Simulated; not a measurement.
# Scatterers in a linear Al chain, part 2 of 6

Which defect blocks the current most, and in which spin?

DFT PBEsol, plane waves, PAW; relaxation of a chain's period (the session's first sound run).

So far. Step 2 (Relaxation of atoms and period): The cell's length comes to 2.407 Å with no moment.

## (3) The perfect wire

This step: DFT PBEsol, plane waves, PAW; channels and complex bands of a perfect chain.

At the relaxed period the Bloch states of the perfect chain are found at each energy: those that move forward count the open channels, and those that decay describe how a disturbance dies away inside the wire itself. An energy step of 0.035 eV is under the 0.039 eV that the program asks for its thermal average at 300 K.

File input.yaml:

```yaml
crystal:
  lattice:
    - [7.5, 0.0, 0.0]
    - [0.0, 7.5, 0.0]
    - [0.0, 0.0, 2.4074140687]
  atoms:
    - { symbol: Al, position: [0.5, 0.5, 0.0] }
kpoints:
  mp_grid: { grid: [1, 1, 34] }
scf:
  occupations: { method: fermi_dirac, width: 0.05 }
hamiltonian:
  xc: pbesol
output:
  transmission:
    e_range: [-2, 2]
    de: 0.035
    kmesh: [1, 1]
    reduced_basis: true
    leads: [[0, 0]]
```

Started as:

```
$ dft run input.yaml --threads 4 --pin off --max-ram 8192MiB --backend cpu --events-out ev --progress --plain --runs-dir out
```

Numbers of over 12 decimals in the logs are rounded to 6 here.

Log:

```text
[...]
Crystal: 1 atoms, lattice volume = 135.417 Å³
Basis set: ecut = 420 eV, 2625 PW (Γ)
Bands: 6, of which v1, the nominal top of the filled ones, is band 2 counted from 1 (1 counted from 0)
Symmetry: 16 space group operations
[...]
k-points: 18 of 34
[...]
SCF iter   1: F=—  HF=-522.390668 eV  |F-HF|=—  |Δ(HF+E_count)|=         —  Δρ=1.99e-3  dr2=6.11e-3  ethr=1.77e-3  ⟨swp⟩=7.3  Hψ=1226  notcnv=0
[...]
SCF iter   6: F=-522.392507 eV  HF=-522.392507 eV  |F-HF|=2.22e-11  |Δ(HF+E_count)|=   7.48e-9  Δρ=1.77e-7  dr2=1.75e-10  ethr=8.00e-11  ⟨swp⟩=2.4  Hψ=382  notcnv=0
SCF 1 converged in 6 iterations: F = -522.392507 eV  dr2 = 1.75e-10
[...]
transmission: 3 of 18 steps passed
transmission: 6 of 18 steps passed
[...]
transmission: 18 of 18 steps passed
SCF converged after 6 iterations
Free energy (F): -522.392507 eV
[...]
Internal energy: -522.381424 eV  (E = F + TS)
E sigma→0 (E₀):  -522.386965 eV
Entropy (-TS):   -0.011083 eV (-11.083 meV/atom)
Fermi energy:    -2.554448 eV
[...]
--- Band table (eV; the first three rows and the last of 18) ---
[...]
--- Transmission ---
  basis      : 497 plane waves across, 3 finite elements along
  points     : 1, standing for a mesh of 1 x 1
  filling    : by the input's occupations and mesh, since the crystals that have channels conduct as metals do. If one of these is a semiconductor, that mesh has misplaced its level
  energies   : 115 from -2.000000 to 1.990000 eV about the Fermi level, 0.035000 eV apart; the leads are filled to 0.000000 eV, and channels, transmission and decay are at -0.005000 eV
  crystal 0  : Al1, at the sites [0, 0], period 2.4074 Å: whole cells are its period
    offset         : up to 0.0000 Å between an atom of the period and one for which it stands
    filled         : 2.3 meV over the level at which it is neutral
    channels       : 2.000000e0 a spin
    conductance    : 2.7549e14 S/m² at 300 K; may be off by some 0.0 % by where its bands' edges are placed, 0.0 % from the distance to neutral
```

The job ended after 3.8 s (4 threads of AMD EPYC 9B14 (Zen 4), shared host; peak memory 0.42 GiB; 12 s of CPU time).

This step gave:

| Item | Value |
| --- | --- |
| energy at zero smearing | -522.3870 eV |
| channels at the energy nearest the Fermi level, one spin | 2 |
| conductance of the lead as this run defines it | 2.000 G₀ |
| band gap | 0 eV |

Open channels of the lead, one spin against energy, zero at the Fermi level:

```
energy (eV)  open channels of the lead, one spin
      -2.00                                    1
      -1.90                                    1
      -1.79                                    1
      -1.69                                    1
      -1.58                                    1
      -1.48                                    1
      -1.37                                    1
      -1.23                                    0
      -1.12                                    0
      -1.02                                    0
      -0.92                                    0
      -0.81                                    0
      -0.70                                    0
      -0.60                                    0
      -0.49                                    0
      -0.39                                    0
      -0.28                                    2
      -0.18                                    2
      -0.07                                    2
      -0.01                                    2
       0.07                                    2
       0.17                                    2
       0.28                                    2
       0.38                                    2
       0.48                                    2
       0.59                                    2
       0.69                                    2
       0.80                                    2
       0.91                                    3
       1.01                                    3
       1.11                                    3
       1.22                                    3
       1.36                                    3
       1.47                                    3
       1.57                                    3
       1.68                                    3
       1.78                                    3
       1.89                                    3
       1.99                                    3
```

The slowest values at each energy, most degenerate partners merged, listed up to 1.5 1/Å. Table of Im kz of the slowest decaying states by energy, zero at the Fermi level:

```
energy (eV)  decay 1 (Å⁻¹)  decay 2 (Å⁻¹)  decay 3 (Å⁻¹)  decay 4 (Å⁻¹)
     -2.000          0.675           1.13           1.26           1.38
     -1.790          0.630           1.11           1.24           1.36
     -1.615          0.590           1.09           1.22           1.34
     -1.405          0.537           1.06           1.20           1.32
     -1.195         0.0405          0.479           1.04           1.17
     -0.985         0.0808          0.412           1.01           1.15
     -0.810         0.0981          0.348          0.987           1.13
     -0.600          0.110          0.248          0.958           1.11
     -0.390         0.0496          0.116          0.929           1.08
     -0.215          0.118          0.904           1.06           1.19
     -0.005          0.115          0.873           1.03           1.17
      0.205          0.107          0.841           1.01           1.15
      0.415         0.0931          0.808          0.978           1.12
      0.590         0.0749          0.779          0.954           1.10
      0.800         0.0328          0.742          0.925           1.08
      1.010          0.704          0.894           1.05           1.18
      1.185          0.670          0.868           1.03           1.16
      1.395          0.627          0.836           1.00           1.14
      1.605          0.581          0.802          0.972           1.11
      1.815          0.531          0.767          0.943           1.09
```

By hand: the program gives 2.7549 × 10^14 S/m² over the cell's cross-section of 56.25 Å² = 5.625 × 10^-19 m², so one cell conducts 1.550 × 10^-4 S. Divided by G0 = 2e²/h = 7.748 × 10^-5 S this is 2.00 G0, a resistance of 6.45 kΩ.

At the computed energy nearest the Fermi level there are 2 channels a spin, and the thermal average gives 2.00 G₀.

## (4) Relaxation of the scattering region, 16 atoms

This step: DFT PBEsol, plane waves, PAW; relaxation of a junction in a chain, ends held.

System of this step: linear Al chain, OO set into the chain. The cell holds 16 atoms: 14 Al and 2 O. Cell: a = 7.500 Å, b = 7.500 Å, c = 36.306 Å, α = 90.0°, β = 90.0°, γ = 90.0°. Regions: held atoms, 7 atoms (7 Al); free atoms, 9 atoms (7 Al and 2 O). Vacuum lies along a and b. The structure's axis is c.

9 atoms at the defect are free to relax, while 7 stay where the perfect chain has them, so that the ends still repeat as a lead.

File input.yaml:

```yaml
crystal:
  lattice:
    - [7.5, 0.0, 0.0]
    - [0.0, 7.5, 0.0]
    - [0.0, 0.0, 36.3061969614]
  atoms:
    - { symbol: Al, position: [0.5, 0.5, 0.0] }
    - { symbol: Al, position: [0.5, 0.5, 0.066308627] }
    - { symbol: Al, position: [0.5, 0.5, 0.132617254] }
    - { symbol: Al, position: [0.5, 0.5, 0.198925881] }
    - { symbol: Al, position: [0.5, 0.5, 0.265234508] }
    - { symbol: Al, position: [0.5, 0.5, 0.331543135] }
    - { symbol: Al, position: [0.5, 0.5, 0.397851761] }
    - { symbol: Al, position: [0.5, 0.5, 0.464160388] }
    - { symbol: Al, position: [0.5, 0.5, 0.602148239] }
    - { symbol: Al, position: [0.5, 0.5, 0.668456865] }
    - { symbol: Al, position: [0.5, 0.5, 0.734765492] }
    - { symbol: Al, position: [0.5, 0.5, 0.801074119] }
    - { symbol: Al, position: [0.5, 0.5, 0.867382746] }
    - { symbol: Al, position: [0.5, 0.5, 0.933691373] }
    - { symbol: O, position: [0.52, 0.5, 0.513091429], spin: 0.3 }
    - { symbol: O, position: [0.48, 0.5, 0.548897988], spin: 0.3 }
magnetization:
  spin_polarized: true
kpoints:
  mp_grid: { grid: [1, 1, 2] }
scf:
  occupations: { method: fermi_dirac, width: 0.05 }
hamiltonian:
  xc: pbesol
relax:
  constraints: [{ sites: [0, 1, 2, 3, 11, 12, 13] }]
  f_tol: 0.03
  max_steps: 40
```

Log:

```text
Engine: dft, x86_64-unknown-linux-gnu
Pseudopotentials: kind: paw
Pseudopotential: Al, paw, valence charge 3, recommended cutoff 420 eV (normal), Al.paw
Pseudopotential: O, paw, valence charge 6, recommended cutoff 420 eV (normal), O.paw
Functional definition: PBEsol
  exchange = pbesol_x
  correlation = pbesol_c
Crystal: 16 atoms, lattice volume = 2042.224 Å³
Basis set: ecut = 420 eV, 40017 PW (Γ), exchange–correlation on 108×108×486 points (8 copies of the dense FFT grid, shifted against one another)
Bands: 44, of which v1, the nominal top of the filled ones, is band 27 counted from 1 (26 counted from 0)
Symmetry: 2 space group operations
Space group: Pm (ITA 6), of the structure as read, at distance tolerance 1.3e-4 Å
Magnetic group: BNS 6.18 (UNI 25), of the structure as read, at distance tolerance 1.3e-4 Å
k-points: 2
Non-local potential: Al, projectors of the file, l = 0: 2, l = 1: 2, l = 2: 1
Non-local potential: O, projectors of the file, l = 0: 2, l = 1: 2, l = 2: 1
PAW form: soft (Blöchl's): semilocal exchange-correlation on the pseudo side does not see the compensation charge
PAW frozen core: Al, regenerated for the run's functional, and the local potential with it (the file was generated under x = pbe(κ = 0.804, μ = 0.219515), c = pbe(β = 0.066725))
PAW frozen core: O, regenerated for the run's functional, and the local potential with it (the file was generated under x = pbe(κ = 0.804, μ = 0.219515), c = pbe(β = 0.066725))
PAW one-centre angular grid: Al, 110 points (default); XC on 64 Gauss nodes
PAW one-centre angular grid: O, 110 points (default); XC on 64 Gauss nodes
Initial density: superposition of atomic densities (neutral atoms: chi_scale 0, normalization atom)
Starting moments: Σ|m| = 0.6 μB on 2 of 16 sites
Initial wavefunctions: pseudopotential atomic-orbital guess
Functional: x = pbesol(κ = 0.804, μ = 0.123457), c = pbesol(β = 0.046)
SCF iter   1: F=—  HF=-8435.654020 eV  |F-HF|=—  |Δ(HF+E_count)|=         —  Δρ=1.45e-2 (↑1.15e-2 ↓1.45e-2)  dr2=1.91e1  dr2_m=9.96e-2  M=0.346 μB ∫|m|=0.373 μB  β_m=0.30  ethr=3.10e-3  ⟨swp⟩=8.5  Hψ=967  notcnv=0
preconditioner: auto → LDOS  [metal: Δε(μ)=0.015 eV  Ē_g=4.531 eV  σ=0.050 eV  W_gap=0.08  n_scr=120 (ndim 8)  ℏωp=5.5 eV  f_vac=0.437  D(μ)=25.45/eV (n_scr^D=120)]
spin=Collinear: LDOS preconditioning applied to the charge; magnetization (m = ρ↑ − ρ↓) channel mixes plain (no charge-response kernel on spin).
SCF iter   2: F=—  HF=-8432.874559 eV  |F-HF|=—  |Δ(HF+E_count)|=    2.78e0  Δρ=9.20e-3 (↑7.07e-3 ↓9.20e-3)  dr2=9.55e0  dr2_m=5.65e-2  M=0.376 μB ∫|m|=0.401 μB  β_m=0.30  ethr=3.10e-3  ⟨swp⟩=3.0  Hψ=380  notcnv=0  defer=8
[...]
Magnetization: 0.2779 μB (27.1390 up, 26.8610 down)
Absolute magnetization: 5.3103 μB (∫|ρ↑−ρ↓|, with the PAW one-centre terms)
Spin contamination: 2.0431 ħ² per cell (⟨S²⟩ above its minimum at these occupations)
Per-site moments (μB) at R_I (Å): [(-0.134982, 0.993058), (-0.054050, 0.993058), (0.118881, 0.993058), (0.105451, 0.993058), (-0.054162, 1.026538), (-0.067141, 1.026538), (-0.002462, 0.701117), (3.2413336915385364e-5, 0.712831), (0.00199909, 0.669110), (0.119189, 1.024112), (0.172830, 1.113293), (0.094155, 0.993058), (0.00779264, 0.993058), (-0.096257, 0.993058), (-0.00204112, 0.701117), (0.022094, 0.669110)]
Free energy (F): -8438.829289 eV
Harris-Foulkes:  -8438.829289 eV  (|F-HF|=8.21e-9)
Internal energy: -8438.771559 eV  (E = F + TS)
E sigma→0 (E₀):  -8438.800424 eV
Entropy (-TS):   -0.057730 eV (-3.608 meV/atom)
Fermi energy:    -2.793297 eV
--- Per-component energies (eV) ---
  E_band       = -371.095928
  E_kinetic    = 614.337224
  E_local      = -2970.657952  (includes V_loc(G=0)·N_el)
  E_nonlocal   = 256.522482
  E_hartree    = 1194.209849
  E_xc         = -653.945120
  E_vxc        = -537.051270  (∫ρ·V_xc dr)
  E_paw        = -6671.049639  (= ΣΔE_a)
  E_vpaw       = -122.671660  (= ΣTr[D̂ρ^β])
  E_aug_tail   = 0.004790  (compensation charges beyond the density's cutoff)
  E_ewald      = -208.531717
  E_core_change = 0.338522  (= ΣΔE_core)
  E_smearing   = -0.057730  (= −TS)
  E_closure    = 0.000000  (closes the sum)
  Σ components = -8438.829289   (vs F -8438.829289, Δ=0.00e0)
--- Forces (eV/Å), atoms counted from 1 ---
  atom   1  Al     0.03632158     0.00000000     0.23183112
  atom   2  Al     0.04023540     0.00000000    -0.07780461
  atom   3  Al    -0.05993360     0.00000000    -0.01776726
  atom   4  Al    -0.03854448     0.00000000     0.52364617
  atom   5  Al     0.04634607     0.00000000    -0.02148469
  atom   6  Al     0.05956578     0.00000000     0.01228763
  atom   7  Al     0.00945944     0.00000000     0.03632442
  atom   8  Al    -0.02421207     0.00000000    -0.03657379
[...]
atom  13  Al    -0.31011928     0.00000000    -0.76147425
  atom  14  Al    -0.14378731     0.00000000    -0.01339013
  atom  15  O     -0.02456157     0.00000000    -0.26084117
  atom  16  O     -0.05898721     0.00000000     0.21700594
  max |Σ_I F_I| component: 1.27e-4 eV/Å
--- Band table (eV) ---
  k-point 0 ↑: bands = [... 23 lower, -3.2296, -3.1752, -3.1732, -3.0420, -2.6999, -2.5745, -2.4482, -2.1716, ... 13 higher]
  k-point 1 ↑: bands = [... 23 lower, -3.2296, -3.1752, -3.1733, -3.0420, -2.6999, -2.5744, -2.4482, -2.1717, ... 13 higher]
  k-point 0 ↓: bands = [... 23 lower, -3.4227, -3.1720, -2.9451, -2.8981, -2.5686, -2.5317, -2.4074, -2.1973, ... 13 higher]
  k-point 1 ↓: bands = [... 23 lower, -3.4227, -3.1720, -2.9450, -2.8982, -2.5686, -2.5315, -2.4075, -2.1974, ... 13 higher]
End of that report.
Error: geometry relaxation did not converge after 40 steps: max|allowed force component| = 2.61e-1 eV/Å (threshold 3.0e-2). Raise `relax.max_steps` over both its present limit and 40, loosen `relax.f_tol`, or start from a geometry closer to equilibrium. Where this run's directory can be resumed (`checkpoint.write`), a resume goes on for up to `relax.max_steps` more
[key lines of the parts left out:]
The SCF converged. Along the directions that its mixing steps explored, a Ritz value of the dielectric operator 1 − χ₀K read negative at each of the l
```

Run time: 12 min. Hardware: 4 threads; peak memory 2.7 GiB.

The run stopped without converging, so none of its numbers is a property of the system.

The program's message: “Error: geometry relaxation did not converge after 40 steps: max|allowed force component| = 2.61e-1 eV/Å (threshold 3.0e-2). Raise `relax.max_steps` over both its present limit and 40, loosen `relax.f_ …”

(Part 2 of 6 ends here.)

[Logs are printed without paths, hosts, clocks, repeated set-up lines and the standing remarks that a program may print on its own settings, such as how far it seeks lower states.]

[Hosts, paths, dates, database ids (printed as entryN), source tags and the programs' standing remarks are cut or masked in the printed files.]
